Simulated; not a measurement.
# Simulated STM of Fe monolayer on Ru(0001), started antiferromagnetic, part 5 of 5

Wanted: filled- and empty-state images of Fe monolayer on Ru(0001), started antiferromagnetic.

Plane-wave DFT, PBE, built-in PAW (the session's first sound run).

So far, work function, upper face (eV): step 2 (relaxing the slab, PBE) 4.68; step 3 (band densities for the images, PBE) 4.68; step 4 (another functional: hamiltonian.xc = "lda") 5.00; step 5 (another functional: hamiltonian.xc = "rpbe") 4.53.

### 7. Varying the input: efield.ramp_width = 0.04

Level of this step: plane-wave DFT, PBE, built-in PAW; Tersoff-Hamann images.

Another changed input: it repeats the earlier run that gave the images with efield.ramp_width from 0.06 to 0.04; its output block differs too.

input.yaml

```yaml
crystal:
  lattice:
    - [5.4, 0.0, 0.0]
    - [1.35, 2.3382685902, 0.0]
    - [0.0, 0.0, 25.4305687671]
  atoms:
    - { symbol: Ru, position: [0.0, 0.0, 0.3342434091] }
    - { symbol: Ru, position: [0.5, 0.0, 0.3342434091] }
    - { symbol: Ru, position: [0.33333333, 0.66666667, 0.4183311863] }
    - { symbol: Ru, position: [0.83333333, 0.66666667, 0.4183311863] }
    - { symbol: Ru, position: [1.16559e-05, -1.16559e-05, 0.5028913296] }
    - { symbol: Ru, position: [0.5000116505, -1.16505e-05, 0.5028913288] }
    - { symbol: Ru, position: [0.3324167445, 0.6675832555, 0.5882355172] }
    - { symbol: Ru, position: [0.8324167237, 0.6675832763, 0.5882355147] }
    - { symbol: Fe, position: [-0.0002903159, 0.0002903159, 0.6664748159], spin: 3.0 }
    - { symbol: Fe, position: [0.4997096876, 0.0002903124, 0.6664748197], spin: -3.0 }
magnetization:
  spin_polarized: true
kpoints:
  mp_grid: { grid: [12, 24, 1] }
hamiltonian:
  xc: pbe
scf:
  occupations: { method: fermi_dirac, width: 0.05 }
  convergence: { dr2_threshold: 1.0e-09 }
  n_extra_bands: 22
efield:
  axis: 3
  dipole_correction: true
  ramp_position: 0.97
  ramp_width: 0.04
output:
  band_densities: [{ e_range: [-0.5, 0] }, { e_range: [0, 0.5] }]
  write_potential: true
  write_density: true
  volumetric_format: npy
```

Command:

```bash
dft run input.yaml --threads 4 --pin off --max-ram 12288MiB --backend cpu --events-out ev --progress --plain --runs-dir out
```

Numbers of over 12 decimals in the logs are rounded to 6 here.

The log of the run:

```text
[...]
Crystal: 10 atoms, lattice volume = 321.103 Å³
Basis set: ecut = 420 eV, 6283 PW (Γ)
Bands: 102, of which v1, the nominal top of the filled ones, is band 80 counted from 1 (79 counted from 0)
Symmetry: 2 space group operations
k-points: 85 of 288 (time reversal used)
[...]
Starting moments: Σ|m| = 6 μB on 2 of 10 sites
[...]
SCF iter   1: F=—  HF=-55990.919178 eV  |F-HF|=—  |Δ(HF+E_count)|=         —  Δρ=4.00e-2 (↑4.00e-2 ↓4.00e-2)  dr2=5.84e1  dr2_m=3.58e-1  M=-0.000 μB ∫|m|=5.460 μB  β_m=0.30  ethr=3.10e-3  p=0.000 e·Å  D=8.21e-6 V/Å  ΔV_dip=-0.00 eV  dr2_dipole=2.02e1  V_vac-E_F(+/−)=6.12/6.12 eV  ⟨swp⟩=7.6  Hψ=73346  notcnv=0  defer=504
[...]
SCF iter  18: F=-55986.165825 eV  HF=-55986.165825 eV  |F-HF|=5.02e-10  |Δ(HF+E_count)|=  2.18e-11  Δρ=2.17e-7 (↑1.90e-7 ↓2.17e-7)  dr2=4.49e-10  dr2_m=5.59e-11  M=-0.000 μB ∫|m|=6.103 μB  ethr=1.00e-12  p=0.026 e·Å  D=1.44e-2 V/Å  ΔV_dip=-0.37 eV  dr2_dipole=4.78e-11  V_vac-E_F(+/−)=4.68/5.05 eV  ⟨swp⟩=11.2  Hψ=63845  notcnv=0
SCF 1 converged in 18 iterations: F = -55986.165825 eV  dr2 = 4.49e-10
[...]
SCF converged after 18 iterations
Magnetization: -0.0000 μB (80.0000 up, 80.0000 down)
Absolute magnetization: 6.1160 μB (∫|ρ↑−ρ↓|, with the PAW one-centre terms)
[...]
Per-site moments (μB) at R_I (Å): [(0.070882, 1.091587), (-0.070882, 1.091587), (0.049280, 1.091587), (-0.049280, 1.091587), (0.066593, 1.095582), (-0.066593, 1.095582), (0.016065, 1.041892), (-0.016064, 1.041892), (2.546435, 1.041892), (-2.546438, 1.041892)]
Free energy (F): -55986.165825 eV
[...]
Internal energy: -55986.076368 eV  (E = F + TS)
E sigma→0 (E₀):  -55986.121096 eV
Entropy (-TS):   -0.089457 eV (-8.946 meV/atom)
Fermi energy:    6.507732 eV
Dipole field:    D = 0.014418 V/Å  (p = 0.025586 e·Å, saw-weighted, corrected)
Work function:   Φ+ = 4.6826 eV   Φ− = 5.0492 eV
[...]
--- Band table (eV; the first three rows and the last of 170) ---
  k-point 0 ↑: bands = [... 76 lower, 6.2033, 6.2292, 6.4355, 6.7083, 6.7307, 6.8377, 7.0874, 7.1772, ... 18 higher]
  k-point 1 ↑: bands = [... 76 lower, 6.1231, 6.2346, 6.4089, 6.5542, 6.6379, 6.8040, 6.9724, 7.0782, ... 18 higher]
  k-point 2 ↑: bands = [... 76 lower, 5.9515, 6.1067, 6.2717, 6.3253, 6.4764, 6.5460, 6.7809, 6.9044, ... 18 higher]
  k-point 84 ↓: bands = [... 76 lower, 5.7400, 6.4169, 6.5425, 6.5902, 6.6448, 6.9637, 7.2520, 7.5143, ... 18 higher]
--- Band densities, each state counted as filled ---
  window                                       electrons  max residual (eV)  cut levels
  e_range: [-0.5, 0]                 2.902778 + 2.902778             4.0e-6           0
  e_range: [0, 0.5]                  3.111111 + 3.111111             2.1e-4           0
```

The job ended after 5.3 min (4 threads of Arm Neoverse V2, shared host; peak memory 5.2 GiB; 21 min of CPU time).

This step gave:

```yaml
energy_at_zero_smearing: -55986.1211 eV
work_function_upper_face: 4.683 eV
work_function_lower_face: 5.049 eV
dipole_along_the_normal: 0.02559 e·Å
decay_constant_at_minus_0p5_v: 1.141 Å⁻¹
decay_constant_at_plus_0p5_v: 1.070 Å⁻¹
step_between_the_vacuum_levels: -0.3667 eV
```

Tip height over the top atom over a1 and a2. Constant current at the density 3.442e-04 e/Å^3, sample bias -0.5 V.

Ten even steps from '_' (2.994 Å) to '@' (3.005 Å):
```
____..==##@@@@%%++::____..==##@@@@%%++::
____..==##%%@@%%++::____..==##%%@@%%++::
____..==**%%%%##++::____..==**%%%%##++::
..__::==**%%%%##++--..__::==**%%%%##++--
....::==**%%%%##++--....::==**%%%%##++--
....::==##%%%%##++--....::==##%%%%##++--
::::--++##%%%%**++--::::--++##%%%%**++--
::::--++##%%%%##++--::::--++##%%%%##++--
::::--**%%@@%%##++--::::--**%%@@%%##++--
::::==**%%@@@@##++--::::==**%%@@@@##++--
::::==**%%@@@@##++--::::==**%%@@@@##++--
::::==**%%@@@@%%++--::::==**%%@@@@%%++--
::::==**@@@@@@%%++--::::==**@@@@@@%%++--
..::==**@@@@@@%%++--..::==**@@@@@@%%++--
..::--**@@@@@@%%++::..::--**@@@@@@%%++::
....--**%%@@@@%%++::....--**%%@@@@%%++::
__..--**%%@@@@%%++::__..--**%%@@@@%%++::
____::++%%@@@@%%++::____::++%%@@@@%%++::
____::++%%@@@@%%++::____::++%%@@@@%%++::
____::==##@@@@%%++::____::==##@@@@%%++::
```
Columns: a1 from 0 to 0.95; rows upwards: a2 from 0 to 0.95.

Tip height over the top atom over a1 and a2. Constant current at the density 3.442e-04 e/Å^3, sample bias -0.5 V, tip polarisation 0.4 along the up spin.

Values in Å, 12 rows by 16 columns, each cell a mean:
```
3.05 3.05 3.04 3.03 3.01 2.98 2.96 2.94 2.93 2.94 2.95 2.97 3.00 3.02 3.04 3.05
3.05 3.05 3.04 3.03 3.01 2.99 2.97 2.95 2.94 2.94 2.95 2.97 3.00 3.02 3.03 3.04
3.04 3.04 3.04 3.03 3.01 2.99 2.97 2.95 2.94 2.94 2.95 2.97 3.00 3.01 3.03 3.04
3.04 3.04 3.03 3.02 3.01 2.99 2.98 2.96 2.95 2.95 2.96 2.98 3.00 3.01 3.02 3.03
3.03 3.03 3.03 3.02 3.01 2.99 2.98 2.96 2.96 2.96 2.97 2.98 3.00 3.01 3.02 3.03
3.03 3.03 3.03 3.02 3.00 2.99 2.97 2.96 2.96 2.96 2.97 2.99 3.00 3.02 3.02 3.03
3.03 3.03 3.02 3.01 3.00 2.98 2.97 2.96 2.96 2.96 2.98 2.99 3.01 3.02 3.03 3.03
3.04 3.03 3.02 3.01 3.00 2.98 2.96 2.96 2.95 2.96 2.98 2.99 3.01 3.03 3.03 3.04
3.04 3.03 3.02 3.01 2.99 2.98 2.96 2.95 2.95 2.96 2.97 2.99 3.02 3.03 3.04 3.04
3.04 3.04 3.03 3.01 2.99 2.97 2.96 2.94 2.94 2.95 2.97 2.99 3.02 3.03 3.04 3.05
3.05 3.04 3.03 3.02 3.00 2.98 2.95 2.94 2.93 2.94 2.96 2.99 3.01 3.03 3.04 3.05
3.05 3.05 3.04 3.02 3.00 2.98 2.96 2.94 2.93 2.94 2.96 2.98 3.01 3.03 3.04 3.05
```
Columns: a1 from 0 to 0.95; rows upwards: a2 from 0 to 0.95.

Tip height over the top atom over a1 and a2. Constant current at the density 2.660e-04 e/Å^3, sample bias +0.5 V.

Ten even steps from '0' (2.988 Å) to '9' (3.011 Å):
```
01356654200135665420
12357765321235776532
22357886532235788653
33357898653335789865
43457999864345799986
64457899976445789997
65456899986545689998
76556799997655679999
86545689998654568999
86544568998654456899
87543456888754345688
76543345677654334567
66543234566654323456
66543222356654322235
45543211234554321123
34543210123454321012
23443210002344321000
13454320001345432000
02455431000245543100
02356542100235654210
```
Columns: a1 from 0 to 0.95; rows upwards: a2 from 0 to 0.95.

Tip height over the top atom over a1 and a2. Constant current at the density 2.660e-04 e/Å^3, sample bias +0.5 V, tip polarisation 0.4 along the up spin.

Ten even steps from '0' (2.955 Å) to '9' (3.018 Å):
```
99998764210134678999
99999875321124678999
99999986532234678999
99999987643334678899
99999998764444678899
88899999876545678888
88888999887655678888
87778889987766678888
87767788888776778888
87666677888877788888
87655566788887788998
87654445677888888998
87654334567788888999
87654323346778889999
98754321234677889999
98764321123567889999
99865321012456789999
99876421001346789999
99987531000245788999
99998643100135688999
```
Columns: a1 from 0 to 0.95; rows upwards: a2 from 0 to 0.95.

| quantity | this run | earlier run | difference |
| --- | --- | --- | --- |
| work function, upper face (eV) | 4.683 | 4.683 | -1.4e-4 |
| work function, lower face (eV) | 5.049 | 5.049 | 1.4e-4 |
| dipole along the normal (e·Å) | 0.02559 | 0.02556 | 2.1e-5 |
| decay constant at -0.5 V (Å⁻¹) | 1.141 | 1.141 | -1.1e-6 |
| corrugation at -0.5 V, setpoint from 3 Å (Å) | 0.01092 | 0.01092 | -6.5e-9 |
| corrugation at -0.5 V, setpoint from 3 Å, polarised tip (Å) | 0.1222 | 0.1222 | 2.9e-7 |
| decay constant at +0.5 V (Å⁻¹) | 1.070 | 1.070 | -8.3e-7 |
| corrugation at +0.5 V, setpoint from 3 Å (Å) | 0.02353 | 0.02353 | 8.2e-7 |

Nothing in the table moves by 0.01 in its unit (for the dipole 0.5 % and 5e-5 e·Å).

### 8. What came out

```json
{"work function": "4.68 eV", "filled states, sample bias -0.1 V, setpoint the mean density at 3 Å": "corrugation 0.034 Å, highest over Ru", "filled states, sample bias -0.1 V, setpoint the mean density at 4.5 Å": "corrugation 0.0048 Å, too flat to name a site", "filled states, sample bias -0.5 V, setpoint the mean density at 3 Å": "corrugation 0.011 Å, highest 1.1 Å off the nearest upper atom (Fe)", "filled states, sample bias -0.5 V, setpoint the mean density at 4.5 Å": "corrugation 0.0013 Å, too flat to name a site", "filled states, sample bias -1 V, setpoint the mean density at 3 Å": "corrugation 0.0095 Å, too flat to name a site", "filled states, sample bias -1 V, setpoint the mean density at 4.5 Å": "corrugation 0.0010 Å, too flat to name a site", "empty states, sample bias +0.1 V, setpoint the mean density at 3 Å": "corrugation 0.014 Å, highest over Ru", "empty states, sample bias +0.1 V, setpoint the mean density at 4.5 Å": "corrugation 0.0022 Å, too flat to name a site", "empty states, sample bias +0.5 V, setpoint the mean density at 3 Å": "corrugation 0.024 Å, highest over Ru", "empty states, sample bias +0.5 V, setpoint the mean density at 4.5 Å": "corrugation 0.0038 Å, too flat to name a site", "empty states, sample bias +1 V, setpoint the mean density at 3 Å": "corrugation 0.028 Å, highest over Fe", "empty states, sample bias +1 V, setpoint the mean density at 4.5 Å": "corrugation 0.0030 Å, too flat to name a site"}
```

In words: The bright spots lie over Ru or, by bias and height, over a point to the side of Fe in the filled states and over Ru or, by bias and height, over Fe in the empty states, with corrugations from 0.0010 to 0.034 Å. Between 3 and 5 Å the density falls as exp(−2κz) with κ from 1.04 to 1.19 Å⁻¹, so the current drops by a factor of 8.1 to 11 per ångström. A spin-polarised tip changes the corrugation; over all biases run the largest change is from 0.0095 to 0.15 Å. Atoms of opposite moment, alike to a plain tip, then look different. Windows of 0.1 eV or less hold few states of the mesh, so their images are sensitive to sampling. The Tersoff-Hamann model takes an s-wave tip and leaves out forces between tip and sample. The in-plane cell was held at the value typed in, not relaxed. The magnetic order is the one reached from the typed start; other orders were not compared. Spin-orbit coupling is left out, which matters for the bands of elements this heavy.

[Logs are printed without paths, hosts, clocks, repeated set-up lines and the standing remarks that a program may print on its own settings, such as how far it seeks lower states.]

[Hosts, paths, dates, database ids (printed as entryN), source tags and the programs' standing remarks are cut or masked in the printed files.]
